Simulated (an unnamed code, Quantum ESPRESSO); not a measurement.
# Pd(111), 5 layers: capacitance across a vacuum gap, part 2 of 6

How does the Fermi level of Pd(111), 5 layers move as charge is added against a counter-electrode?

Quantum ESPRESSO 7.5; plane-wave DFT, PBE, GBRV ultrasoft pseudopotentials; geometry by the unnamed code with PAW datasets.

So far. Step 2 (Relaxation with the unnamed code): The relaxation lowers the energy by 3 meV an atom. Held were the atoms numbered 1, 2 and 3; the forces quoted are those on the free ones.

## 3. SCF with pw.x: charge -0.0197 e

ESM with bc3 puts vacuum below and a metal electrode at the cell's upper end, z = c/2, which holds the counter charge and sets the zero of potential. tot_charge counts missing electrons, so a negative value adds electrons. The energies and forces that the log prints for charged cells are not used here.

Level of this step: plane-wave DFT, PBE, GBRV ultrasoft pseudopotentials (Quantum ESPRESSO 7.5).

q0.in reads:

```
&control
  prefix = 'q0'
  outdir = './out'
  pseudo_dir = './pseudo'
  calculation = 'scf'
  tprnfor = .true.
/
&system
  ibrav = 0
  nat = 5
  ntyp = 1
  ecutwfc = 40
  ecutrho = 200
  occupations = 'smearing'
  smearing = 'mv'
  degauss = 0.02
  assume_isolated = 'esm'
  esm_bc = 'bc3'
  tot_charge = -0.0197
/
&electrons
  conv_thr = 1e-08
  mixing_beta = 0.4
  electron_maxstep = 120
  mixing_mode = 'local-TF'
/
ATOMIC_SPECIES
  Pd  106.4200  pd_pbe_v1.4.uspp.F.UPF
CELL_PARAMETERS angstrom
  2.75064537883287 0.00000000000000 0.00000000000000
  1.37532268941643 2.38212877487154 0.00000000000000
  0.00000000000000 0.00000000000000 23.98357018860000
ATOMIC_POSITIONS crystal
  Pd  0.666666666667 0.666666666667 -0.168788670282
  Pd  0.000000000000 0.000000000000 -0.075145708482
  Pd  0.333333333333 0.333333333333 0.018497253318
  Pd  0.666666666667 0.666666666667 0.114365407980
  Pd  0.000000000000 -0.000000000000 0.210483880467
K_POINTS automatic
  12 12 1 0 0 0
```

Command:

```bash
$ OMP_NUM_THREADS=1 mpirun -n 4 pw.x -nk 4 -in q0.in > q0.out
```

Log:

```text
Program PWSCF v.7.5 starts
[citation notice left out]

     Parallel version (MPI & OpenMP), running on       4 processor cores
     Number of MPI processes:                 4
     Threads/MPI process:                     1

     MPI processes distributed on     1 nodes
[...]
Current dimensions of program PWSCF are:
     Max number of different atomic species (ntypx) = 10
     Max number of k-points (npk) =  40000
     Max angular momentum in pseudopotentials (lmaxx) =  4
     Message from routine setup:
     using ibrav=0 with symmetry is DISCOURAGED, use correct ibrav instead

     K-points division:     npool     =       4
     Subspace diagonalization in iterative solution of the eigenvalue problem:
     a serial algorithm will be used

     G-vector sticks info
     --------------------
     sticks:   dense  smooth     PW     G-vecs:    dense   smooth      PW
     Sum         367     301     91                50587    36327    6687

     Using Slab Decomposition

     bravais-lattice index     =            0
     lattice parameter (alat)  =       5.1980  a.u.
     unit-cell volume          =    1060.4990 (a.u.)^3
     number of atoms/cell      =            5
     number of atomic types    =            1
     number of electrons       =        80.02
     number of Kohn-Sham states=           48
     kinetic-energy cutoff     =      40.0000  Ry
     charge density cutoff     =     200.0000  Ry
     scf convergence threshold =      1.0E-08
     mixing beta               =       0.4000
     number of iterations used =            8  local-TF  mixing
     Exchange-correlation=  SLA  PW   PBX  PBC
                           (   1   4   3   4   0   0   0)

     Effective Screening Medium Method
     =================================
     Boundary Conditions: Vacuum-Slab-Metal
     total charge in unit cell        =  -0.0197
     grid points for fit at edges     =        4

     celldm(1)=   5.197966  celldm(2)=   0.000000  celldm(3)=   0.000000
     celldm(4)=   0.000000  celldm(5)=   0.000000  celldm(6)=   0.000000

     crystal axes: (cart. coord. in units of alat)
               a(1) = (   1.000000   0.000000   0.000000 )
               a(2) = (   0.500000   0.866025   0.000000 )
               a(3) = (   0.000000   0.000000   8.719252 )

     reciprocal axes: (cart. coord. in units 2 pi/alat)
               b(1) = (  1.000000 -0.577350  0.000000 )
               b(2) = (  0.000000  1.154701  0.000000 )
               b(3) = (  0.000000  0.000000  0.114689 )

     PseudoPot. # 1 for Pd read from file:
     ./pseudo/pd_pbe_v1.4.uspp.F.UPF
     Pseudo is Ultrasoft + core correction, Zval = 16.0
     Generated by new atomic code, or converted to UPF format
     Using radial grid of  887 points,  6 beta functions with:
                l(1) =   0
                l(2) =   0
                l(3) =   1
                l(4) =   1
                l(5) =   2
                l(6) =   2
     Q(r) pseudized with  8 coefficients,  rinner =    1.130   1.130   1.130
                                                       1.130   1.130

     atomic species   valence    mass     pseudopotential
     Pd               16.00   106.42000     Pd( 1.00)

      6 Sym. Ops. (no inversion) found

   Cartesian axes

     site n.     atom                  positions (alat units)
         1        Pd     tau(   1) = (   1.0000000   0.5773503  -1.4717109  )
         2        Pd     tau(   2) = (   0.0000000   0.0000000  -0.6552144  )
         3        Pd     tau(   3) = (   0.5000000   0.2886751   0.1612822  )
         4        Pd     tau(   4) = (   1.0000000   0.5773503   0.9971808  )
         5        Pd     tau(   5) = (   0.0000000   0.0000000   1.8352620  )

     number of k points=    19  Marzari-Vanderbilt smearing, width (Ry)=  0.0200
                       cart. coord. in units 2pi/alat
        k(    1) = (   0.0000000   0.0000000   0.0000000), wk =   0.0138889
        k(    2) = (   0.0000000   0.0962250   0.0000000), wk =   0.0833333
        k(    3) = (   0.0000000   0.1924501   0.0000000), wk =   0.0833333
        k(    4) = (   0.0000000   0.2886751   0.0000000), wk =   0.0833333
        k(    5) = (   0.0000000   0.3849002   0.0000000), wk =   0.0833333
        k(    6) = (   0.0000000   0.4811252   0.0000000), wk =   0.0833333
        k(    7) = (   0.0000000  -0.5773503   0.0000000), wk =   0.0416667
        k(    8) = (   0.0833333   0.1443376   0.0000000), wk =   0.0833333
        k(    9) = (   0.0833333   0.2405626   0.0000000), wk =   0.1666667
        k(   10) = (   0.0833333   0.3367877   0.0000000), wk =   0.1666667
[...]
k(   19) = (   0.3333333  -0.5773503   0.0000000), wk =   0.0277778

     Dense  grid:    50587 G-vectors     FFT dimensions: (  24,  24, 216)

     Smooth grid:    36327 G-vectors     FFT dimensions: (  24,  24, 192)

     Initial potential from superposition of free atoms

     starting charge      77.5000, renormalised to      80.0197

     negative rho (up, down):  4.157E-01 0.000E+00
     Starting wfcs are   60 randomized atomic wfcs

     Self-consistent Calculation

     iteration #  1     ecut=    40.00 Ry     beta= 0.40
     Davidson diagonalization with overlap
     c_bands:  1 eigenvalues not converged
     ethr =  1.00E-02,  avg # of iterations =  9.9

     negative rho (up, down):  4.575E-01 0.000E+00

     total energy              =    -991.58092916 Ry
     estimated scf accuracy    <      40.19112021 Ry

     iteration #  2     ecut=    40.00 Ry     beta= 0.40
[...]
negative rho (up, down):  4.537E-01 0.000E+00

[...]
total energy              =    -993.27384784 Ry
     estimated scf accuracy    <     128.63533247 Ry

     iteration #  3     ecut=    40.00 Ry     beta= 0.40
[...]
negative rho (up, down):  4.483E-01 0.000E+00

[...]
total energy              =    -993.51294315 Ry
     estimated scf accuracy    <      24.10130856 Ry

     iteration #  4     ecut=    40.00 Ry     beta= 0.40
[...]
negative rho (up, down):  4.525E-01 0.000E+00

[...]
total energy              =    -992.98080623 Ry
     estimated scf accuracy    <       7.76474118 Ry

[...]
negative rho (up, down):  4.492E-01 0.000E+00

[...]
total energy              =    -993.40434595 Ry
     estimated scf accuracy    <       1.17673070 Ry

     iteration # 12     ecut=    40.00 Ry     beta= 0.40
[...]
negative rho (up, down):  4.484E-01 0.000E+00

[...]
total energy              =    -993.41764275 Ry
     estimated scf accuracy    <       0.83743673 Ry

     iteration # 13     ecut=    40.00 Ry     beta= 0.40
[...]
negative rho (up, down):  4.426E-01 0.000E+00

[...]
total energy              =    -993.40914917 Ry
     estimated scf accuracy    <       0.05196464 Ry

     iteration # 14     ecut=    40.00 Ry     beta= 0.40
[...]
c_bands:  2 eigenvalues not converged
     c_bands:  1 eigenvalues not converged
     c_bands:  2 eigenvalues not converged
     c_bands:  2 eigenvalues not converged
[...]
negative rho (up, down):  4.395E-01 0.000E+00

[...]
total energy              =    -993.43551025 Ry
     estimated scf accuracy    <       0.60748159 Ry

[...]
iteration # 26     ecut=    40.00 Ry     beta= 0.40
[...]
negative rho (up, down):  4.181E-01 0.000E+00

[...]
total energy              =    -993.43361471 Ry
     estimated scf accuracy    <       0.00000138 Ry

     iteration # 27     ecut=    40.00 Ry     beta= 0.40
[...]
negative rho (up, down):  4.181E-01 0.000E+00

[...]
total energy              =    -993.43366199 Ry
     estimated scf accuracy    <       0.00000781 Ry

     iteration # 28     ecut=    40.00 Ry     beta= 0.40
[...]
negative rho (up, down):  4.181E-01 0.000E+00

[...]
total energy              =    -993.43365445 Ry
     estimated scf accuracy    <       0.00000036 Ry

     iteration # 29     ecut=    40.00 Ry     beta= 0.40
[...]
negative rho (up, down):  4.180E-01 0.000E+00

[...]
total energy              =    -993.43365816 Ry
     estimated scf accuracy    <       0.00000036 Ry

     iteration # 30     ecut=    40.00 Ry     beta= 0.40
[...]
negative rho (up, down):  4.180E-01 0.000E+00

[...]
total energy              =    -993.43367682 Ry
     estimated scf accuracy    <       0.00000342 Ry

     iteration # 31     ecut=    40.00 Ry     beta= 0.40
[...]
negative rho (up, down):  4.180E-01 0.000E+00

[...]
total energy              =    -993.43368894 Ry
     estimated scf accuracy    <       0.00000001 Ry

     iteration # 32     ecut=    40.00 Ry     beta= 0.40
[...]
c_bands:  1 eigenvalues not converged
[...]
negative rho (up, down):  4.180E-01 0.000E+00

[...]
total energy              =    -993.43368999 Ry
     estimated scf accuracy    <       0.00000018 Ry

     iteration # 33     ecut=    40.00 Ry     beta= 0.40
[...]
negative rho (up, down):  4.180E-01 0.000E+00

[...]
End of self-consistent calculation

          k = 0.0000 0.0000 0.0000 (  4507 PWs)   bands (ev):

   -52.3972 -52.2254 -52.1099 -52.1099 -52.1036 -52.0730 -52.0730 -52.0250
   -52.0250 -51.7855 -51.7855 -51.7430 -51.7430 -51.6783 -51.6086  -9.1490
    -8.3211  -7.6404  -7.3787  -7.2493  -5.3140  -5.2032  -5.1526  -5.1526
    -5.0638  -5.0638  -4.9427  -4.9427  -4.7755  -4.7218  -4.7218  -4.6541
    -4.6541  -3.6033  -3.6033  -3.5825  -3.4417  -3.4417  -3.0985  -3.0985
    -2.6510  -2.6510  -2.4469  -2.4469  -1.7965  -1.0936   1.1584   2.6869

          k = 0.0000 0.0962 0.0000 (  4509 PWs)   bands (ev):

   -52.3910 -52.2263 -52.1279 -52.1158 -52.1114 -52.0875 -52.0778 -52.0454
   -52.0301 -51.8064 -51.7906 -51.7640 -51.7481 -51.6762 -51.6063  -8.9286
    -8.1087  -7.4519  -7.1880  -7.0619  -5.4270  -5.3527  -5.2657  -5.0585
    -5.0097  -4.9987  -4.9601  -4.8886  -4.8016  -4.7574  -4.6662  -4.5927
    -4.5193  -4.1111  -3.7151  -3.7121  -3.4290  -3.3822  -3.1240  -3.1013
    -3.0053  -2.6509  -2.4382  -2.4173  -1.1396  -0.3059   1.3509   2.8832

          k = 0.0000 0.1925 0.0000 (  4535 PWs)   bands (ev):

   -52.3744 -52.2399 -52.1704 -52.1554 -52.1320 -52.1125 -52.0908 -52.0876
   -52.0438 -51.8629 -51.8207 -51.8046 -51.7622 -51.6707 -51.6004  -8.3270
    -7.5645  -7.0142  -6.7262  -6.6030  -5.8208  -5.5687  -5.5343  -5.3070
    -5.0814  -4.9227  -4.8269  -4.7348  -4.7021  -4.6091  -4.5754  -4.4027
    -4.2846  -4.1404  -4.0085  -3.7988  -3.7670  -3.5093  -3.4420  -3.1100
    -2.8472  -2.6558  -2.4178  -1.6587  -0.1031   1.0266   1.9344   3.4760

          k = 0.0000 0.2887 0.0000 (  4535 PWs)   bands (ev):

   -52.3558 -52.2939 -52.2317 -52.1994 -52.1655 -52.1539 -52.1088 -52.0996
   -52.0624 -51.9382 -51.8965 -51.8237 -51.7814 -51.6635 -51.5926  -7.6031
    -7.0948  -6.8441  -6.4923  -6.3826  -6.1554  -5.8999  -5.5932  -5.4191
    -5.1073  -4.9770  -4.7167  -4.6682  -4.4641  -4.3152  -4.1966  -4.1958
    -4.0196  -3.8344  -3.8116  -3.5997  -3.4497  -3.4405  -3.2768  -3.0697
    -2.6675  -2.3951  -2.3877  -0.8172   1.0108   2.4046   2.9379   4.4651

          k = 0.0000 0.3849 0.0000 (  4557 PWs)   bands (ev):

   -52.3695 -52.3581 -52.2884 -52.2501 -52.1802 -52.1755 -52.1270 -52.1086
   -52.0810 -52.0102 -51.9685 -51.8428 -51.8006 -51.6567 -51.5850  -7.2938
    -7.1743  -6.9338  -6.8235  -6.6011  -6.4005  -6.2469  -5.5948  -5.3061
    -5.0402  -4.7971  -4.7193  -4.6151  -4.2327  -3.9804  -3.6455  -3.4822
    -3.3441  -3.2349  -3.0967  -3.0557  -2.9048  -2.7804  -2.7470  -2.7404
    -2.6200  -2.3619  -1.6800   0.1432   2.1666   3.7822   4.3015   5.6868

          k = 0.0000 0.4811 0.0000 (  4551 PWs)   bands (ev):

   -52.4225 -52.3964 -52.3353 -52.2505 -52.1911 -52.1905 -52.1404 -52.1200
   -52.0946 -52.0590 -52.0153 -51.8567 -51.8145 -51.6518 -51.5795  -7.4220
    -7.3473  -7.1413  -7.0377  -6.7689  -6.6342  -6.4790  -5.7413  -5.3523
    -5.2327  -4.9225  -4.3911  -4.3110  -4.1931  -3.6028  -3.3980  -3.0376
    -2.9209  -2.5994  -2.5848  -2.5596  -2.4385  -2.3383  -2.2216  -2.1784
    -1.7087  -0.9712  -0.3867   1.1408   2.9233   5.0073   5.2807   5.7062

[...]
the Fermi energy is    -2.3648 ev

!    total energy              =    -993.43370785 Ry
     estimated scf accuracy    <          8.8E-09 Ry
     smearing contrib. (-TS)   =      -0.00009520 Ry
     internal energy E=F+TS    =    -993.43361266 Ry

     The total energy is F=E-TS. E is the sum of the following terms:
     one-electron contribution = -125561.26461194 Ry
     hartree contribution      =   62788.32727750 Ry
     xc contribution           =    -156.71225647 Ry
     ewald contribution        =   61936.21597826 Ry

     convergence has been achieved in  33 iterations

     negative rho (up, down):  4.180E-01 0.000E+00

     Forces acting on atoms (cartesian axes, Ry/au):

     atom    1 type  1   force =     0.00000000    0.00000000   -0.01322249
     atom    2 type  1   force =     0.00000000    0.00000000    0.00331694
     atom    3 type  1   force =     0.00000000    0.00000000    0.01039725
     atom    4 type  1   force =     0.00000000    0.00000000   -0.00136679
     atom    5 type  1   force =     0.00000000    0.00000000    0.00121184

     Total force =     0.017242     Total SCF correction =     0.000814

[...]
=------------------------------------------------------------------------------=
   JOB DONE.
=------------------------------------------------------------------------------=
[...]
```

Numbers from this step:

```
Fermi energy                                                   : -2.365 eV
vacuum line at the lower end of the cell, over the Fermi level : 5.243 eV
slope of the potential above                                   : -0.5419 eV/Å
vacuum line at the upper end of the cell, over the Fermi level : 2.366 eV
```

The potential energy, planar mean oscillates, so the rows of the table below give means over windows of 2.28 Å about each position, cut where the curve ends. Its maxima inside the range that stand out by 2 % of the span (Å: eV): -2.9: 0.770, -0.7: 0.625, 1.6: 0.999, 3.9: 1.30, 7.2: 4.76. Its minima: -4.0: -11.9, -1.8: -12.1, 0.4: -12.1, 2.8: -12.1, 5.0: -11.9.

Electrostatic potential energy of an electron; zero at the Fermi level. Table of potential energy, planar mean by z; means over each step:

```csv
z (Å),"potential energy, planar mean (eV)"
-10.85,5.24
-8.57,5.24
-6.29,4.80
-4.01,-5.53
-1.73,-5.89
0.55,-5.86
2.83,-5.73
5.11,-5.36
7.39,4.47
9.67,3.63
```

The run needed 33 iterations to bring the estimated error under 1e-08 Ry.

Inside the slab this potential holds the local part of the pseudopotentials, which can be repulsive at the nuclei; only its value in the vacuum has a meaning of its own.

Gauss's law asks for a slope of 180.95 q/A = -0.544 eV/Å in the gap; the run gives -0.542.

## 4. Ground state: charge -0.0098 e

The charge is stepped; where the run before has converged, its density is the start.

q1.in, as its differences from the input of step 3:

```diff
@@ -1,3 +1,3 @@
 &control
-  prefix = 'q0'
+  prefix = 'q1'
   outdir = './out'
@@ -18,3 +18,3 @@
   esm_bc = 'bc3'
-  tot_charge = -0.0197
+  tot_charge = -0.0098
 /
@@ -25,2 +25,3 @@
   mixing_mode = 'local-TF'
+  startingpot = 'file'
 /
```

Command:

```bash
$ cp -r out/q0.save out/q1.save
$ OMP_NUM_THREADS=1 mpirun -n 4 pw.x -nk 4 -in q1.in > q1.out
```

Log:

```text
[banner, memory and clock lines left out]
Program PWSCF v.7.5 starts
[...]
Message from routine setup:
[...]
number of electrons       =        80.01
     number of Kohn-Sham states=           48
     kinetic-energy cutoff     =      40.0000  Ry
     charge density cutoff     =     200.0000  Ry
[...]
number of k points=    19  Marzari-Vanderbilt smearing, width (Ry)=  0.0200
[...]
Dense  grid:    50587 G-vectors     FFT dimensions: (  24,  24, 216)
[...]
The initial density is read from file :
[...]
negative rho (up, down):  4.180E-01 0.000E+00
     Starting wfcs are   60 randomized atomic wfcs
[...]
negative rho (up, down):  4.187E-01 0.000E+00
[...]
estimated scf accuracy    <       8.52129915 Ry
[...]
negative rho (up, down):  4.184E-01 0.000E+00
[...]
estimated scf accuracy    <       1.95818695 Ry
[...]
negative rho (up, down):  4.184E-01 0.000E+00
[...]
estimated scf accuracy    <       0.12688727 Ry
[...]
negative rho (up, down):  4.184E-01 0.000E+00
[...]
estimated scf accuracy    <       0.04951850 Ry
[...]
negative rho (up, down):  4.182E-01 0.000E+00
[...]
estimated scf accuracy    <       0.02474257 Ry
[...]
negative rho (up, down):  4.180E-01 0.000E+00
[...]
estimated scf accuracy    <       0.03958387 Ry
[...]
negative rho (up, down):  4.180E-01 0.000E+00
[...]
estimated scf accuracy    <       0.05784161 Ry
[...]
negative rho (up, down):  4.179E-01 0.000E+00
[...]
estimated scf accuracy    <       0.00340890 Ry
[...]
negative rho (up, down):  4.179E-01 0.000E+00
[...]
estimated scf accuracy    <       0.01680466 Ry
[...]
negative rho (up, down):  4.179E-01 0.000E+00
[...]
estimated scf accuracy    <       0.01131245 Ry
[...]
negative rho (up, down):  4.180E-01 0.000E+00
[...]
estimated scf accuracy    <       0.00090540 Ry
[...]
negative rho (up, down):  4.179E-01 0.000E+00
[...]
estimated scf accuracy    <       0.00341621 Ry
[...]
negative rho (up, down):  4.179E-01 0.000E+00
[...]
estimated scf accuracy    <       0.00099555 Ry
[...]
negative rho (up, down):  4.179E-01 0.000E+00
[...]
estimated scf accuracy    <       0.00028586 Ry
[...]
negative rho (up, down):  4.179E-01 0.000E+00
[...]
estimated scf accuracy    <       0.00003067 Ry
[...]
negative rho (up, down):  4.180E-01 0.000E+00
[...]
estimated scf accuracy    <       0.00001357 Ry
[...]
negative rho (up, down):  4.180E-01 0.000E+00
[...]
estimated scf accuracy    <       0.00000361 Ry
[...]
negative rho (up, down):  4.180E-01 0.000E+00
[...]
estimated scf accuracy    <       0.00000207 Ry
[...]
negative rho (up, down):  4.180E-01 0.000E+00
[...]
estimated scf accuracy    <       0.00000014 Ry
[...]
negative rho (up, down):  4.180E-01 0.000E+00
[...]
estimated scf accuracy    <       0.00000394 Ry
[...]
negative rho (up, down):  4.180E-01 0.000E+00
[...]
estimated scf accuracy    <       0.00000021 Ry
[...]
negative rho (up, down):  4.180E-01 0.000E+00
[...]
estimated scf accuracy    <       0.00000008 Ry
[...]
negative rho (up, down):  4.180E-01 0.000E+00
[...]
estimated scf accuracy    <       0.00000004 Ry
[...]
negative rho (up, down):  4.180E-01 0.000E+00
[...]
the Fermi energy is    -3.8159 ev
!    total energy              =    -993.43143408 Ry
     estimated scf accuracy    <          1.0E-08 Ry
     smearing contrib. (-TS)   =      -0.00009367 Ry
     internal energy E=F+TS    =    -993.43134041 Ry
[...]
one-electron contribution = -125552.74464361 Ry
     hartree contribution      =   62779.80543281 Ry
     xc contribution           =    -156.70810787 Ry
     ewald contribution        =   61936.21597826 Ry
     convergence has been achieved in  24 iterations
     negative rho (up, down):  4.180E-01 0.000E+00
[...]
Total force =     0.017343     Total SCF correction =     0.001191
[...]
```

Hardware: 4 MPI ranks.

This step gave:

```
Fermi energy                                                   : -3.816 eV
vacuum line at the lower end of the cell, over the Fermi level : 5.245 eV
slope of the potential above                                   : -0.2696 eV/Å
vacuum line at the upper end of the cell, over the Fermi level : 3.816 eV
```

The electrode's potential over the Fermi level goes from 2.366 to 3.816 eV, the far face's from 5.243 to 5.245 eV.

(Continued in part 3 of 6.)

[Logs are printed without paths, hosts, clocks, repeated set-up lines and the standing remarks that a program may print on its own settings, such as how far it seeks lower states.]

[Hosts, paths, dates, database ids (printed as entryN), source tags and the programs' standing remarks are cut or masked in the printed files.]

[Maps of the electrostatic potential energy from the unnamed code leave out the sawtooth potential of an applied field or a dipole correction, so their vacuum need not be flat; planar profiles and work functions include it.]
